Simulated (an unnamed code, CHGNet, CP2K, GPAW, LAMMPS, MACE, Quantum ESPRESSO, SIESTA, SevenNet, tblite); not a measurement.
# CP2K on liquid 67SiO2-18Na2O-15SrO (mol %) at 3000 K (111 atoms): settings against a plane-wave reference, part 2 of 2

Wanted: CP2K inputs and outputs for liquid 67SiO2-18Na2O-15SrO (mol %) at 3000 K (111 atoms), checked against a plane-wave reference.

Program: CP2K 2026.2; the method stands at each step. Banners, paths, timers and routine set-up lines are dropped from the logs unmarked, and long logs keep their key lines alone; longer cuts are marked.

So far. Step 2 (PBE, DZVP-MOLOPT-SR, 1200/60 Ry, diagonalisation): Forces lie 4.3 % from the reference's. Step 3 (PBE, SZV-MOLOPT-SR, 1200/60 Ry, diagonalisation): Against the first run (4.3 %), the force difference from the reference is 45 % (27 SCF steps against 18), with 464 basis functions against 1393: the smaller basis costs accuracy.

### Step 4. PBE, DZVP-MOLOPT-SR, 420/60 Ry, diagonalisation

Method: Kohn-Sham DFT, PBE, GTH-PBE pseudopotentials, Gaussian and plane waves, DZVP-MOLOPT-SR-GTH, diagonalisation.

Contents of input.inp:

```
&GLOBAL
  PROJECT cell
  RUN_TYPE ENERGY_FORCE
  PRINT_LEVEL LOW
&END GLOBAL
&FORCE_EVAL
  METHOD QS
  STRESS_TENSOR ANALYTICAL
  &DFT
    BASIS_SET_FILE_NAME BASIS_MOLOPT
    POTENTIAL_FILE_NAME GTH_POTENTIALS
    &MGRID
      CUTOFF 420
      REL_CUTOFF 60
    &END MGRID
    &QS
      EPS_DEFAULT 1.0E-12
    &END QS
    &SCF
      SCF_GUESS ATOMIC
      EPS_SCF 5.0E-06
      MAX_SCF 200
      ADDED_MOS 14
      &DIAGONALIZATION
        ALGORITHM STANDARD
      &END DIAGONALIZATION
      &SMEAR ON
        METHOD FERMI_DIRAC
        ELECTRONIC_TEMPERATURE [K] 580
      &END SMEAR
      &MIXING
        METHOD BROYDEN_MIXING
        ALPHA 0.3
        NBROYDEN 12
      &END MIXING
      &PRINT
        &RESTART OFF
        &END RESTART
      &END PRINT
    &END SCF
    &XC
      &XC_FUNCTIONAL PBE
      &END XC_FUNCTIONAL
    &END XC
    &PRINT
      &MULLIKEN ON
      &END MULLIKEN
      &HIRSHFELD ON
        SHAPE_FUNCTION DENSITY
      &END HIRSHFELD
      &MO ON
        EIGENVALUES T
        OCCUPATION_NUMBERS T
        MO_INDEX_RANGE 329 352
        &EACH
          QS_SCF 0
        &END EACH
        ADD_LAST NUMERIC
      &END MO
    &END PRINT
  &END DFT
  &SUBSYS
    &CELL
      A 12.39939 0.00000 0.00000
      B 0.00000 12.39939 0.00000
      C 0.00000 0.00000 12.39939
    &END CELL
    &TOPOLOGY
      COORD_FILE_NAME structure.xyz
      COORD_FILE_FORMAT XYZ
    &END TOPOLOGY
    &KIND Si
      BASIS_SET DZVP-MOLOPT-SR-GTH-q4
      POTENTIAL GTH-PBE-q4
    &END KIND
    &KIND Na
      BASIS_SET DZVP-MOLOPT-SR-GTH-q9
      POTENTIAL GTH-PBE-q9
    &END KIND
    &KIND Sr
      BASIS_SET DZVP-MOLOPT-SR-GTH-q10
      POTENTIAL GTH-PBE-q10
    &END KIND
    &KIND O
      BASIS_SET DZVP-MOLOPT-SR-GTH-q6
      POTENTIAL GTH-PBE-q6
    &END KIND
  &END SUBSYS
  &PRINT
    &FORCES ON
    &END FORCES
    &STRESS_TENSOR ON
    &END STRESS_TENSOR
  &END PRINT
&END FORCE_EVAL
```

Contents of structure.xyz:

```xyz
111

Si 8.44485 6.22276 2.42098
Si 2.81032 6.59164 10.63793
Si 1.76158 6.32604 5.26453
Si 9.09793 1.08693 1.89934
Si 6.44632 0.98860 7.44794
Si 6.35692 11.52722 2.22668
Si 11.72263 2.77201 9.36092
Si 8.59885 10.16961 11.33081
Si 1.86226 6.98644 8.15235
Si 2.27541 0.09448 6.75705
Si 11.69498 8.97691 10.73415
Si 11.37483 6.17006 8.68007
Si 11.39578 0.91136 3.93792
Si 3.33816 8.33909 3.33271
Si 0.75711 9.90934 8.36612
Si 6.40862 8.19538 2.87765
Si 11.74904 4.90594 4.64531
Si 0.68631 3.02111 2.37647
Si 6.21085 11.47266 10.07587
Si 4.10817 2.51956 2.76370
[... 87 atom lines left out ...]
O 5.30694 10.51952 10.47252
O 3.32341 12.18500 5.61668
O 1.39518 1.40225 6.48922
O 5.81395 0.65779 6.01346
```

On the command line:

```console
> OMP_NUM_THREADS=2 cp2k.psmp -i input.inp > output.txt
```

Numbers of over 12 decimals in the logs are rounded to 6 here.

Log:

```text
CP2K| version string:                                       CP2K version 2026.2
 CP2K| Input file name                                                 input.inp
 GLOBAL| Basis set file name                                        BASIS_MOLOPT
 GLOBAL| Potential file name                                      GTH_POTENTIALS
 GLOBAL| Run type                                                   ENERGY_FORCE
 GLOBAL| Total number of message passing processes                             1
 GLOBAL| Number of threads for this process                                    2
 TOTAL NUMBERS AND MAXIMUM NUMBERS
  Total number of            - Atomic kinds:                                   4
                             - Atoms:                                        111
[... lines left out ...]
                        Smear method:                                FERMI_DIRAC
[... lines left out ...]
 Number of electrons:                                                        680
[... lines left out ...]
  Step     Update method    Convergence         Total energy    Change
[... lines left out ...]
  *** SCF run converged in    18 steps ***
[... lines left out ...]
  Fermi energy:                                                 0.117023
  Total energy:                                             -2002.045273
  Total energy (extrapolated to T->0):                      -2002.044693
[... lines left out ...]
 MO| E(Fermi):            0.117023 a.u.          3.184356 eV
[... lines left out ...]
 !-----------------------------------------------------------------------------!
 !-----------------------------------------------------------------------------!
                           Hirshfeld Charges
  #Atom  Element  Kind  Ref Charge     Population                    Net charge
      1       Si     1       4.000          3.618                         0.382
      2       Si     1       4.000          3.625                         0.375
      3       Si     1       4.000          3.523                         0.477
[...]
110       O      4       6.000          6.267                        -0.267
    111       O      4       6.000          6.325                        -0.325
  Total Charge                                                            0.000
 !-----------------------------------------------------------------------------!
 ENERGY| Total FORCE_EVAL ( QS ) energy [hartree]          -2002.045180
 FORCES| Atomic forces [hartree/bohr]
 FORCES|   Atom     x               y               z               |f|
 FORCES|      1 -1.84146179E-02  3.68764841E-02  1.88429161E-02   4.53213936E-02
 FORCES|      2  3.41135657E-03  6.43970975E-02  1.87043958E-01   1.97848593E-01
 FORCES|      3 -1.16397051E-02 -6.47078336E-03 -2.45217952E-01   2.45579310E-01
[...]
FORCES|    110 -5.41774212E-03  9.52487846E-03 -1.79418915E-02   2.10234800E-02
 FORCES|    111 -6.09343032E-02 -2.70653593E-02 -6.23103799E-02   9.12584595E-02
 FORCES| Sum     2.53069218E-02 -2.71731231E-03 -6.32867975E-02
 FORCES| Total atomic force                                       6.82132158E-02
 STRESS| Analytical stress tensor [bar]
 STRESS|                        x                   y                   z
 STRESS|      x        6.65709813529E+04   1.46520037112E+04   4.81955561474E+03
 STRESS|      y        1.46520037112E+04   7.68669831031E+03  -7.92835531690E+03
 STRESS|      z        4.81955561474E+03  -7.92835531690E+03   5.97720722323E+04
 STRESS| 1/3 Trace                                             4.46765839652E+04
```

Compared with the plane-wave run:

```
r.m.s. force component                          : 3.37 eV/Å
r.m.s. difference of force components           : 222.4 meV/Å
longest difference of force vectors             : 1604 meV/Å
force difference over r.m.s. force              : 6.512 %
slope of forces against the reference's         : 0.9848
correlation of force components                 : 0.9979
pressure                                        : 4.468 GPa
pressure difference                             : 0.0655 GPa
energy less the same-level run's                : -6.762 meV/atom
r.m.s. force difference from the same-level run : 203.4 meV/Å
```

This is a coarse setting, run to see what it loses.

Against the first run (4.3 %), the force difference from the reference is 6.5 %: the grid matters here.

The forces add up to 3.5 eV/Å instead of zero, usually a sign of too coarse a grid.

### Step 5. The ladder

Differences are against the plane-wave reference, forces as r.m.s. over components; share is that over the reference's r.m.s. force, slope the least-squares factor from reference forces to these. Total energies of different programs have different zeros and aren't compared.

```csv
run,"Δ force, r.m.s. (meV/Å)",share (%),slope,Δ pressure (GPa)
"CP2K PBE, DZVP-MOLOPT-SR, 1200/60 Ry, diagonalisation",147,4.30,0.989,-0.0057
"CP2K PBE, SZV-MOLOPT-SR, 1200/60 Ry, diagonalisation (coarse)",1533,44.9,1.276,16.2
"CP2K PBE, DZVP-MOLOPT-SR, 420/60 Ry, diagonalisation (coarse)",222,6.51,0.985,0.0655
```

Rows marked coarse were listed beforehand as settings not expected to be converged; some can still land near the reference.

Mean charges by element (e), by run and scheme:

```csv
run,scheme,Si,Na,Sr,O
reference,Löwdin,+1.66,+0.79,+1.80,-0.88
"CP2K PBE, DZVP-MOLOPT-SR, 1200/60 Ry, diagonalisation",Mulliken,+0.73,+0.78,+1.27,-0.58
"CP2K PBE, DZVP-MOLOPT-SR, 1200/60 Ry, diagonalisation",Hirshfeld,+0.49,+0.39,+0.68,-0.34
```

The reference's Löwdin charges lack the electrons that the projection spills, 0.072 e an atom on average.

Within one program, basis, potentials and functional, energies share a zero. Each run against its twin at the usual cutoff or grid and solver:

```csv
run,twin,Δ energy (meV/atom),"Δ force, r.m.s. (meV/Å)"
"CP2K PBE, DZVP-MOLOPT-SR, 420/60 Ry, diagonalisation","DZVP-MOLOPT-SR, 1200/60 Ry, diagonalisation",-6.76,203
```

Further runs of this program without a result: CP2K GFN1-xTB, diagonalisation (not converged); CP2K PBE, SZV-MOLOPT-SR, 1200/60 Ry, TC2 filter 1e-07, SCF 1e-07 (cut off at its time limit).

### Step 6. What came out

```yaml
nearest_in_forces: CP2K PBE, DZVP-MOLOPT-SR, 1200/60 Ry, diagonalisation, 4.3 %
```

The PBE run in local orbitals, coarse settings apart, differs by 4.3 % (CP2K PBE, DZVP-MOLOPT-SR, 1200/60 Ry, diagonalisation); basis, grid and potentials can all enter. Runs with settings chosen to be coarse differ by 6.5 % (CP2K PBE, DZVP-MOLOPT-SR, 420/60 Ry, diagonalisation) to 45 % (CP2K PBE, SZV-MOLOPT-SR, 1200/60 Ry, diagonalisation), their programs' other errors included. CP2K PBE, SZV-MOLOPT-SR, 1200/60 Ry, diagonalisation stiffens the forces by a factor of 1.28 while following their directions (correlation 0.964); the slopes of the 3 CP2K runs lie between 0.98 and 1.28. In pressure, CP2K PBE, SZV-MOLOPT-SR, 1200/60 Ry, diagonalisation misses by +16.2 GPa, at the same functional. Charges hang on scheme and program or settings: among these rows the mean for Si runs from +0.49 to +1.66 e. The frame stands for 3000 K, but pressures are static and levels are smeared at 580 K, under the temperature of the frame, which matters where levels are partly filled. The network of bonds at the start is that of the classical potential that made the cell, and needn't be the one that DFT or experiment would give. The reference's stress is far from hydrostatic: its diagonal is 6.6, 0.7, 6.0 GPa, compression counted positive. The electronic-structure runs sample only Γ, in a cell whose shortest periodic width is 12 Å.

[Also dropped from logs without a mark: logging warnings of Python, and SIESTA's first energy breakdown and zero terms.]

[Logs are printed without paths, hosts, clocks, repeated set-up lines and the standing remarks that a program may print on its own settings, such as how far it seeks lower states.]

[Hosts, paths, dates, database ids (printed as entryN), source tags and the programs' standing remarks are cut or masked in the printed files.]

[This study's Quantum ESPRESSO runs used version 7.5.]
